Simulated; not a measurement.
# Simulated STM of Ir(310), part 2 of 4

Wanted: filled- and empty-state images of Ir(310).

Plane-wave DFT, PBE, built-in PAW (the session's first sound run).

So far, work function, upper face (eV): step 2 (relaxing the slab) 5.14.

### Step 3. Band densities for the images

This step: plane-wave DFT, PBE, built-in PAW; Tersoff-Hamann images.

In the Tersoff-Hamann model the current follows the density of the states between the Fermi level and the bias, at the tip's place. That density is a faint tail, so the mesh is dense, empty bands are added and converged tightly, and narrow windows give the spectrum.

File input.yaml:

```yaml
crystal:
  lattice:
    - [3.84, 0.0, 0.0]
    - [0.0, 6.07157311, 0.0]
    - [0.0, 0.0, 25.5002023505]
  atoms:
    - { symbol: Ir, position: [0.5, 0.9, 0.3333306882] }
    - { symbol: Ir, position: [0.0, 0.2, 0.3571405899] }
    - { symbol: Ir, position: [0.5, 0.5, 0.3809504916] }
    - { symbol: Ir, position: [0.0, 0.8, 0.4047603933] }
    - { symbol: Ir, position: [0.5, 0.1, 0.428570295] }
    - { symbol: Ir, position: [0.0, 0.402203779, 0.4509075616] }
    - { symbol: Ir, position: [0.5, 0.6972750135, 0.4765140169] }
    - { symbol: Ir, position: [0.0, -0.0021332506, 0.5004430112] }
    - { symbol: Ir, position: [0.5, 0.2969399045, 0.5237358535] }
    - { symbol: Ir, position: [0.0, 0.5909394169, 0.5488324566] }
    - { symbol: Ir, position: [0.5, 0.891631393, 0.57190136] }
    - { symbol: Ir, position: [0.0, 0.1986791596, 0.5982183391] }
    - { symbol: Ir, position: [0.5, 0.497148916, 0.6201913646] }
    - { symbol: Ir, position: [0.0, 0.8005872514, 0.6409416172] }
    - { symbol: Ir, position: [0.5, 0.0940033275, 0.662558411] }
kpoints:
  mp_grid: { grid: [16, 10, 1] }
hamiltonian:
  xc: pbe
scf:
  occupations: { method: fermi_dirac, width: 0.05 }
  convergence: { dr2_threshold: 1.0e-09 }
  n_extra_bands: 30
efield:
  axis: 3
  dipole_correction: true
  ramp_position: 0.97
  ramp_width: 0.06
output:
  band_densities:
    - { e_range: [-0.05, 0] }
    - { e_range: [-0.4, 0] }
    - { e_range: [-1.2, 0] }
    - { e_range: [0, 0.05] }
    - { e_range: [0, 0.4] }
    - { e_range: [0, 1.2] }
    - { e_range: [-2.0, -1.8] }
    - { e_range: [-1.8, -1.6] }
    - { e_range: [-1.6, -1.4] }
    - { e_range: [-1.4, -1.2] }
    - { e_range: [-1.2, -1.0] }
    - { e_range: [-1.0, -0.8] }
    - { e_range: [-0.8, -0.6] }
    - { e_range: [-0.6, -0.4] }
    - { e_range: [-0.4, -0.2] }
    - { e_range: [-0.2, 0.0] }
    - { e_range: [0.0, 0.2] }
    - { e_range: [0.2, 0.4] }
    - { e_range: [0.4, 0.6] }
    - { e_range: [0.6, 0.8] }
    - { e_range: [0.8, 1.0] }
    - { e_range: [1.0, 1.2] }
    - { e_range: [1.2, 1.4] }
    - { e_range: [1.4, 1.6] }
    - { e_range: [1.6, 1.8] }
    - { e_range: [1.8, 2.0] }
  band_residual_tolerance: 0.0001
  dos: { projected: true, e_range: [-5, 4] }
  write_potential: true
  write_density: true
  volumetric_format: npy
```

Launch:

```bash
dft run input.yaml --threads 4 --pin off --max-ram 12288MiB --backend cpu --events-out ev --progress --plain --runs-dir out
```

Numbers of over 12 decimals in the logs are rounded to 6 here.

What it wrote:

```text
[...]
Crystal: 15 atoms, lattice volume = 594.533 Å³
Basis set: ecut = 420 eV, 11601 PW (Γ)
Bands: 158, of which v1, the nominal top of the filled ones, is band 128 counted from 1 (127 counted from 0)
Symmetry: 2 space group operations
[...]
k-points: 54 of 160 (time reversal used)
[...]
SCF iter   1: F=—  HF=-179020.728417 eV  |F-HF|=—  |Δ(HF+E_count)|=         —  Δρ=9.02e-3  dr2=3.79e0  ethr=1.77e-3  p=-0.008 e·Å  D=-2.53e-3 V/Å  ΔV_dip=0.06 eV  dr2_dipole=1.71e-1  V_vac-E_F(+/−)=4.84/4.77 eV  ⟨swp⟩=7.3  Hψ=34121  notcnv=0  defer=429
[...]
SCF iter  11: F=-179020.641478 eV  HF=-179020.641478 eV  |F-HF|=5.24e-10  |Δ(HF+E_count)|=   4.60e-9  Δρ=2.55e-7  dr2=6.59e-10  ethr=1.00e-12  p=-0.007 e·Å  D=-2.12e-3 V/Å  ΔV_dip=0.05 eV  dr2_dipole=6.36e-12  V_vac-E_F(+/−)=5.16/5.10 eV  ⟨swp⟩=21.3  Hψ=35567  notcnv=0
SCF 1 converged in 11 iterations: F = -179020.641478 eV  dr2 = 6.59e-10
[...]
NSCF: frozen V_eff on 17 k-points
efield: sawtooth ramp at fractional position 0.9700 (kept from the solve that this one continues, or follows in the run), width 0.0600; the density the first Hamiltonian is built on has a dipole p = -0.007 e·Å; the dipole correction subtracts the counter field D = -2.12e-3 V/Å, which shifts the + side's vacuum level by +0.05 eV against the − side's; the planar-averaged density in the ramp window peaks in size at 3.5e-6 e/Å³
[...]
SCF converged after 11 iterations
Free energy (F): -179020.641478 eV
[...]
Internal energy: -179020.497795 eV  (E = F + TS)
E sigma→0 (E₀):  -179020.569637 eV
Entropy (-TS):   -0.143683 eV (-9.579 meV/atom)
Fermi energy:    5.858028 eV
Dipole field:    D = -0.002123 V/Å  (p = -0.006974 e·Å, saw-weighted, corrected)
Work function:   Φ+ = 5.1576 eV   Φ− = 5.1034 eV
[...]
--- Band table (eV; the first three rows and the last of 54) ---
  k-point 0: bands = [... 124 lower, 5.6163, 5.6473, 5.7896, 5.9682, 6.0195, 6.0932, 6.2305, 6.2530, ... 26 higher]
  k-point 1: bands = [... 124 lower, 5.7026, 5.7419, 5.8512, 5.9897, 6.0501, 6.0765, 6.1674, 6.3477, ... 26 higher]
  k-point 2: bands = [... 124 lower, 5.7107, 5.8444, 5.8595, 5.9472, 6.0893, 6.2006, 6.2027, 6.2655, ... 26 higher]
  k-point 53: bands = [... 124 lower, 5.4812, 5.6531, 5.6666, 5.7278, 5.8749, 6.1481, 6.2785, 6.4745, ... 26 higher]
--- Band densities, each state counted as filled ---
  window                                       electrons  max residual (eV)  cut levels
  e_range: [-0.05, 0]                           0.925000             3.4e-6           0
  e_range: [-0.4, 0]                            7.300000             3.4e-6           0
  e_range: [-1.2, 0]                           22.825000             3.4e-6           0
  e_range: [0, 0.05]                            0.650000             7.2e-6           0
  e_range: [0, 0.4]                             7.262500             3.7e-5           0
  e_range: [0, 1.2]                            23.500000             3.7e-5           0
  e_range: [-2, -1.8]                           3.325000             1.4e-6           0
  e_range: [-1.8, -1.6]                         3.687500             1.4e-6           0
  e_range: [-1.6, -1.4]                         4.412500             1.3e-6           0
  e_range: [-1.4, -1.2]                         4.237500             1.3e-6           0
  e_range: [-1.2, -1]                           3.850000             1.3e-6           0
  e_range: [-1, -0.8]                           3.562500             1.3e-6           0
  e_range: [-0.8, -0.6]                         4.025000             1.6e-6           0
  e_range: [-0.6, -0.4]                         4.087500             1.7e-6           0
  e_range: [-0.4, -0.2]                         3.412500             1.7e-6           0
  e_range: [-0.2, 0]                            3.887500             3.4e-6           0
  e_range: [0, 0.2]                             3.225000             3.6e-5           0
  e_range: [0.2, 0.4]                           4.037500             3.7e-5           0
  e_range: [0.4, 0.6]                           4.287500             3.5e-5           0
  e_range: [0.6, 0.8]                           4.487500             2.3e-5           0
  e_range: [0.8, 1]                             4.075000             2.4e-5           0
  e_range: [1, 1.2]                             3.387500             2.7e-5           0
  e_range: [1.2, 1.4]                           2.025000             2.5e-5           0
  e_range: [1.4, 1.6]                           1.512500             2.7e-5           0
  e_range: [1.6, 1.8]                           1.012500             2.4e-5           0
  e_range: [1.8, 2]                             1.062500             2.3e-5           0
```

Run time: 7.7 min. Hardware: 4 threads of Arm Neoverse V1, shared host; peak memory 5.6 GiB; 31 min of CPU time.

Numbers from this step:

```
energy at zero smearing        : -179020.5696 eV
work function, upper face      : 5.158 eV
work function, lower face      : 5.103 eV
dipole along the normal        : -0.006974 e·Å
decay constant at -0.05 V      : 1.224 Å⁻¹
decay constant at -0.4 V       : 1.254 Å⁻¹
decay constant at -1.2 V       : 1.287 Å⁻¹
decay constant at +0.05 V      : 1.236 Å⁻¹
decay constant at +0.4 V       : 1.214 Å⁻¹
decay constant at +1.2 V       : 1.162 Å⁻¹
step between the vacuum levels : 0.05413 eV
```

Tip height over the top atom over a1 and a2. Constant current at the density 3.379e-05 e/Å^3, sample bias +0.05 V.

Ten even steps from '0' (1.83 Å) to '9' (2.84 Å):
```
777788888999999999988888777
777777888888888888888877777
667777777788888888777777776
666666667777777777776666666
666666666666666666666666666
555555555555444455555555555
544444444433333333444444444
444433333222222222233333444
333322222111111111122222333
222111111110000001111111122
000000000000000000000000000
000000000111111111100000000
000000111122222222111100000
001112223333333333332221110
222233344455555555444333222
334445555666666666655554443
555556667777777777776665555
666667778888888888887776666
667777888899999999888877776
777788889999999999998888777
777788899999999999999888777
777888899999999999999888877
777788889999999999998888777
```
Columns: a1 from 0 to 0.963; rows upwards: a2 from 0 to 0.978.

Tip height over the top atom over a1 and a2. Constant current at the density 3.072e-04 e/Å^3, sample bias +0.4 V.

Values in Å, 12 rows by 16 columns, each cell a mean:
```
2.53 2.55 2.59 2.64 2.68 2.72 2.75 2.76 2.77 2.76 2.74 2.70 2.66 2.61 2.57 2.54
2.48 2.49 2.50 2.51 2.53 2.55 2.56 2.57 2.57 2.57 2.56 2.54 2.52 2.51 2.49 2.48
2.42 2.41 2.40 2.38 2.36 2.33 2.31 2.30 2.29 2.30 2.32 2.34 2.37 2.39 2.41 2.42
2.31 2.30 2.27 2.23 2.17 2.11 2.04 1.99 1.98 2.01 2.07 2.13 2.19 2.25 2.29 2.31
2.14 2.12 2.09 2.04 1.98 1.91 1.84 1.79 1.78 1.81 1.87 1.94 2.00 2.07 2.11 2.13
1.91 1.90 1.89 1.87 1.85 1.83 1.81 1.80 1.80 1.81 1.82 1.84 1.86 1.88 1.90 1.91
1.80 1.82 1.86 1.91 1.95 1.99 2.02 2.04 2.04 2.03 2.01 1.98 1.93 1.88 1.84 1.81
2.01 2.05 2.12 2.20 2.27 2.32 2.36 2.39 2.39 2.38 2.35 2.30 2.24 2.16 2.09 2.03
2.31 2.35 2.41 2.49 2.55 2.60 2.64 2.66 2.67 2.66 2.63 2.59 2.53 2.46 2.38 2.33
2.50 2.53 2.59 2.66 2.72 2.77 2.81 2.82 2.83 2.82 2.79 2.75 2.70 2.63 2.57 2.52
2.58 2.61 2.66 2.73 2.79 2.83 2.87 2.88 2.89 2.88 2.85 2.82 2.76 2.70 2.64 2.59
2.57 2.60 2.64 2.70 2.76 2.80 2.83 2.85 2.85 2.84 2.82 2.78 2.74 2.68 2.62 2.58
```
Columns: a1 from 0 to 0.963; rows upwards: a2 from 0 to 0.978.

Tip height over the top atom over a1 and a2. Constant current at the density 8.340e-06 e/Å^3, sample bias +0.4 V.

Ten even steps from '0' (3.60 Å) to '9' (4.25 Å):
```
777788888899999999888888777
777777788888888888888777777
666667777777777777777776666
555666666666666666666666655
555555555555555555555555555
444444444444444444444444444
333333322222222222222333333
222222111111111111111122222
111111100000000000000111111
000000000000000000000000000
000000000000000000000000000
000000001111111111110000000
111111122222222222222111111
222223333334444443333332222
333444445555555555554444433
555555566666666666666555555
666666777777888877777766666
677777788888888888888777777
777788888999999999988888777
888888899999999999999888888
888888999999999999999988888
888888899999999999999888888
778888889999999999998888887
```
Columns: a1 from 0 to 0.963; rows upwards: a2 from 0 to 0.978.

Tip height over the top atom over a1 and a2. Constant current at the density 8.638e-04 e/Å^3, sample bias -1.2 V.

Ten even steps from '_' (1.75 Å) to '@' (2.88 Å):
```
########%%%%%%%%@@@@@@@@@@@@@@@@@@@@@@@@%%%%%%%%######
##########%%%%%%%%%%%%@@@@@@@@@@@@%%%%%%%%%%%%########
################%%%%%%%%%%%%%%%%%%%%%%%%##############
######################################################
******************************************************
******++++++++++++++++++++++++++++++++++++++++++++****
++++++++++++============--------============++++++++++
==============----------::::::::----------============
----------------::::::::::::::::::::::::--------------
::::::::::::::::::::::::::::::::::::::::::::::::::::::
..................::::::::::::::::::::................
________..........::::::::::::::::::::..........______
__________......::::::::--------::::::::......________
________....::::----------====----------::::....______
......::::::----======++++++++++++======----::::::....
::::------====++++++++************++++++++====------::
========++++++******################******++++++======
++++++++******######%%%%%%%%%%%%%%%%######******++++++
**********######%%%%%%%%@@@@@@@@%%%%%%%%######********
******######%%%%%%@@@@@@@@@@@@@@@@@@@@%%%%%%######****
##########%%%%%%@@@@@@@@@@@@@@@@@@@@@@@@%%%%%%########
########%%%%%%@@@@@@@@@@@@@@@@@@@@@@@@@@@@%%%%%%######
########%%%%%%%%@@@@@@@@@@@@@@@@@@@@@@@@%%%%%%%%######
```
Columns: a1 from 0 to 0.963; rows upwards: a2 from 0 to 0.978.

Density over a1 and a2. Constant height 4 Å over the top atom, sample bias +0.05 V.

Values in units of 1e-6 e/Å³, 12 rows by 16 columns, each cell a mean:
```
1.1 1.1 1.2 1.2 1.3 1.3 1.3 1.4 1.4 1.4 1.3 1.3 1.2 1.2 1.1 1.1
1.0 1.0 1.0 1.0 1.1 1.1 1.1 1.1 1.1 1.1 1.1 1.1 1.0 1.0 1.0 1.0
0.8 0.8 0.8 0.8 0.8 0.8 0.9 0.9 0.9 0.9 0.9 0.8 0.8 0.8 0.8 0.8
0.6 0.6 0.6 0.6 0.6 0.6 0.6 0.6 0.6 0.6 0.6 0.6 0.6 0.6 0.6 0.6
0.5 0.5 0.5 0.5 0.5 0.5 0.5 0.5 0.5 0.5 0.5 0.5 0.5 0.5 0.5 0.5
0.5 0.5 0.5 0.5 0.5 0.5 0.5 0.5 0.5 0.5 0.5 0.5 0.5 0.5 0.5 0.5
0.5 0.5 0.5 0.5 0.5 0.5 0.5 0.5 0.5 0.5 0.5 0.5 0.5 0.5 0.5 0.5
0.6 0.6 0.6 0.6 0.7 0.7 0.7 0.7 0.7 0.7 0.7 0.7 0.7 0.6 0.6 0.6
0.8 0.8 0.8 0.9 0.9 0.9 1.0 1.0 1.0 1.0 1.0 0.9 0.9 0.8 0.8 0.8
1.0 1.0 1.0 1.1 1.1 1.2 1.2 1.3 1.3 1.3 1.2 1.2 1.1 1.1 1.0 1.0
1.1 1.1 1.2 1.2 1.3 1.4 1.4 1.5 1.5 1.4 1.4 1.4 1.3 1.2 1.2 1.1
1.2 1.2 1.2 1.3 1.3 1.4 1.4 1.5 1.5 1.5 1.4 1.4 1.3 1.2 1.2 1.2
```
Columns: a1 from 0 to 0.963; rows upwards: a2 from 0 to 0.978.

Local density of states 4 A over the top atom against energy, zero at the Fermi level; values in e/(Å³ eV):

```csv
energy (eV),mean over the cell,over Ir (atom 15)
-1.90,2.5e-6,3.6e-6
-1.70,4.0e-6,5.9e-6
-1.50,5.3e-6,7.3e-6
-1.30,6.0e-6,9.4e-6
-1.10,9.0e-6,1.5e-5
-0.90,1.1e-5,1.7e-5
-0.70,1.6e-5,3.0e-5
-0.50,1.5e-5,2.7e-5
-0.30,2.0e-5,4.0e-5
-0.10,2.4e-5,4.9e-5
-0.03,3.1e-5,6.2e-5
0.03,1.7e-5,3.0e-5
0.10,1.9e-5,3.6e-5
0.30,2.3e-5,4.5e-5
0.50,3.0e-5,6.3e-5
0.70,3.3e-5,6.8e-5
0.90,2.3e-5,5.0e-5
1.10,3.4e-5,7.2e-5
1.30,2.9e-5,6.1e-5
1.50,3.1e-5,6.1e-5
1.70,3.2e-5,6.1e-5
1.90,7.3e-5,1.3e-4
```

States from 0 to 0.4 eV. Planar mean of the window's density against height over the top atom:

```
height over the top atom (Å)  planar mean of the window's density (e/Å³)
                        1.50                                     0.00328
                        1.75                                     0.00183
                        2.00                                     0.00101
                        2.25                                      5.6e-4
                        2.50                                      3.1e-4
                        2.75                                      1.7e-4
                        3.00                                      9.3e-5
                        3.25                                      5.1e-5
                        3.50                                      2.8e-5
                        3.75                                      1.5e-5
                        4.00                                      8.3e-6
                        4.25                                      4.5e-6
                        4.50                                      2.5e-6
                        4.75                                      1.3e-6
                        5.00                                      7.3e-7
                        5.25                                      4.0e-7
                        5.50                                      2.2e-7
                        5.75                                      1.2e-7
                        6.00                                      6.4e-8
                        6.25                                      3.5e-8
                        6.50                                      1.9e-8
                        6.75                                      1.0e-8
                        7.00                                      5.7e-9
```

Projected DOS per atom over height of the atomic layer and energy from the Fermi level. Layers: Ir Ir Ir Ir Ir Ir Ir Ir Ir Ir Ir Ir Ir Ir Ir from below.

Ten even steps from '_' (0.16 states/eV) to '@' (2.20 states/eV), each cell a mean:
```
______________________________
______________________________
______________________________
______________________________
______________________________
____..__________________......
::::::::::..::::::::::::----::
====++++++************++++====
##**++++****++++++++++++++++**
%%**++++====----::========++##
@@**++====--::--::----++****%%
@@##++====----==----====++##%%
@@**++==----======----==++**##
@@%%##==----==++++------**####
******------------------******
##++++==----==::--------**++**
****++======------==--==****++
%%##%%++++**########++==##**##
**++********##@@##++++++**++**
======++======++++====++==--++
--++++**==++++====++==**++====
::====++========++++==**++====
```
Columns: height of the atomic layer (Å) from 8.5 to 16.9 (not evenly spaced); rows upwards: energy from the Fermi level (eV) from -4.97 to 3.92.

Band density in the cb plane at fractional x = 0.500, with atoms of Ir within 0.2 Å of it.

Values in units of 1e-2 Å⁻³, 9 rows by 16 columns, each cell a mean:
```
0.0 0.7 2.3 1.9 0.2 0.3 0.1 0.1 1.0 1.0 0.2 0.6 0.3 0.0 0.0 0.0
0.0 0.4 1.6 1.6 0.0 0.2 0.7 0.2 1.2 0.6 0.0 0.1 0.1 0.0 0.0 0.0
0.0 0.1 0.3 0.2 0.2 0.2 0.9 0.2 0.2 0.2 0.2 0.1 0.0 0.0 0.0 0.0
0.0 0.0 0.1 0.8 1.5 0.2 0.8 0.2 0.0 0.5 1.4 0.2 0.0 0.0 0.0 0.0
0.0 0.0 0.2 1.7 1.6 0.1 0.1 0.2 0.1 1.3 1.5 0.3 0.0 0.0 0.0 0.0
0.0 0.0 0.1 1.0 0.8 0.1 0.1 0.9 0.3 0.6 0.7 0.1 0.0 0.0 0.0 0.0
0.0 0.0 0.0 0.1 0.2 0.5 0.1 0.8 0.4 0.1 0.2 0.5 0.2 0.0 0.0 0.0
0.0 0.1 0.1 0.0 0.5 1.3 0.2 0.4 0.2 0.0 1.7 1.8 0.6 0.0 0.0 0.0
0.0 0.3 1.0 0.4 0.6 1.1 0.1 0.0 0.3 0.4 1.2 2.2 0.8 0.0 0.0 0.0
```
Columns run along c (16.0 Å, from fractional 0.23 to 0.86 of the cell), rows up along b (6.1 Å). Atoms in or near the plane, at fractional coordinates: Ir at (0.33, 0.90), Ir at (0.38, 0.50), Ir at (0.43, 0.10), Ir at (0.48, 0.70), Ir at (0.52, 0.30), Ir at (0.57, 0.89), Ir at (0.62, 0.50), Ir at (0.66, 0.09).

Band density in the cb plane at fractional x = 0.500, with atoms of Ir within 0.2 Å of it.

Values in Å⁻³, 9 rows by 16 columns, each cell a mean:
```
0.00 0.05 0.21 0.18 0.01 0.02 0.01 0.01 0.09 0.08 0.02 0.05 0.02 0.00 0.00 0.00
0.00 0.03 0.14 0.16 0.00 0.02 0.06 0.02 0.09 0.06 0.00 0.01 0.01 0.00 0.00 0.00
0.00 0.01 0.03 0.02 0.01 0.03 0.09 0.03 0.02 0.02 0.02 0.00 0.00 0.00 0.00 0.00
0.00 0.00 0.01 0.07 0.11 0.02 0.07 0.02 0.00 0.05 0.12 0.02 0.00 0.00 0.00 0.00
0.00 0.00 0.02 0.14 0.15 0.01 0.01 0.01 0.01 0.13 0.14 0.04 0.00 0.00 0.00 0.00
0.00 0.00 0.01 0.07 0.06 0.01 0.01 0.08 0.03 0.05 0.07 0.01 0.00 0.00 0.00 0.00
0.00 0.00 0.00 0.01 0.02 0.04 0.02 0.08 0.04 0.01 0.02 0.04 0.01 0.00 0.00 0.00
0.00 0.01 0.01 0.00 0.06 0.11 0.02 0.04 0.02 0.00 0.17 0.16 0.05 0.00 0.00 0.00
0.00 0.03 0.09 0.04 0.05 0.10 0.02 0.00 0.03 0.03 0.11 0.20 0.07 0.00 0.00 0.00
```
Columns run along c (16.0 Å, from fractional 0.23 to 0.86 of the cell), rows up along b (6.1 Å). Atoms in or near the plane, at fractional coordinates: Ir at (0.33, 0.90), Ir at (0.38, 0.50), Ir at (0.43, 0.10), Ir at (0.48, 0.70), Ir at (0.52, 0.30), Ir at (0.57, 0.89), Ir at (0.62, 0.50), Ir at (0.66, 0.09).

[end of part 2 of 4]

[Logs are printed without paths, hosts, clocks, repeated set-up lines and the standing remarks that a program may print on its own settings, such as how far it seeks lower states.]

[Hosts, paths, dates, database ids (printed as entryN), source tags and the programs' standing remarks are cut or masked in the printed files.]
